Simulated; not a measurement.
Records of electronic-structure calculations.

## MgAgCl3: relaxing a made-up structure

It takes space group Pm-3m (No. 221, cubic). Conventional cell: a = 4.826 Å, b = 4.826 Å, c = 4.826 Å, α = 90.00°, β = 90.00°, γ = 90.00°. Nearest to Ag lie 12 Cl at 3.41 Å. Nearest to Cl lie 2 Mg at 2.41 Å. Mg has 6 Cl at 2.41 Å nearest. Farther neighbours and most contacts between anions are not listed.

```
Ag Cl Mg
1.0
     4.82587    0.00000    0.00000
     0.00000    4.82587    0.00000
     0.00000    0.00000    4.82587
Ag Cl Mg
1 3 1
Direct
  0.50000 0.50000 0.50000
  0.00000 0.00000 0.50000
  0.00000 0.50000 0.00000
  0.50000 0.00000 0.00000
  0.00000 0.00000 0.00000
```

```yaml
method: DFT, PBEsol, plane-wave PAW, files of the set soft_1, scalar-relativistic, no spin, cell and ions relaxed at zero pressure; PAW set soft_1 (and 1 further level or step)
program: unnamed code
settings_of_one_run: cutoff 420 eV, 6×6×6 k-mesh, Fermi-Dirac occupations, smearing width 0.05 eV, PAW set soft 1
cost: 2 runs, 4.8 s in all on 4 threads of Intel Xeon Platinum 8559C (Emerald Rapids), shared host (the runs of this entry)
notes: The runs have no spin, and magnetism wasn’t tested.
space_group_relaxed: Pm-3m
conventional_cell: a = 4.826, b = 4.826, c = 4.826 Å; α = 90.0°, β = 90.0°, γ = 90.0°
volume_per_atom: 22.48 Å³ (guess 18.91)
```

MgAgCl3 relaxes to Pm-3m with a = 4.826, b = 4.826 and c = 4.826 Å. The guessed volume was 16 % too small.

**A hypothetical structure for MgAgCl3**

It takes space group Pm-3m (No. 221, cubic). Conventional cell: a = 4.826 Å, b = 4.826 Å, c = 4.826 Å, α = 90.00°, β = 90.00°, γ = 90.00°. Ag has 12 Cl at 3.41 Å nearest. Nearest to Cl lie 2 Mg at 2.41 Å. Mg has 6 Cl at 2.41 Å nearest. Farther neighbours and most contacts between anions are not listed.

```yaml
method: DFT, PBEsol, plane-wave PAW, files of the set soft_1, scalar-relativistic, no spin, cell and ions relaxed at zero pressure; PAW set soft_1 (and 1 further level or step)
program: unnamed code
settings_of_one_run: cutoff 420 eV, 6×6×6 k-mesh, Fermi-Dirac occupations, smearing width 0.05 eV, PAW set soft 1
cost: 2 runs, 5.5 s in all on 4 threads of Intel Xeon Platinum 8559C (Emerald Rapids), shared host (the runs of this entry)
notes: The runs have no spin, and magnetism wasn’t tested.
space_group_relaxed: Pm-3m
conventional_cell: a = 4.826, b = 4.826, c = 4.826 Å; α = 90.0°, β = 90.0°, γ = 90.0°
volume_per_atom: 22.48 Å³ (guess 21.04)
```

MgAgCl3 relaxes to Pm-3m with a = 4.826, b = 4.826 and c = 4.826 Å. The guessed volume was 6 % too small.

[Logs are printed without paths, hosts, clocks, repeated set-up lines and the standing remarks that a program may print on its own settings, such as how far it seeks lower states.]

[Hosts, paths, dates, database ids (printed as entryN), source tags and the programs' standing remarks are cut or masked in the printed files.]
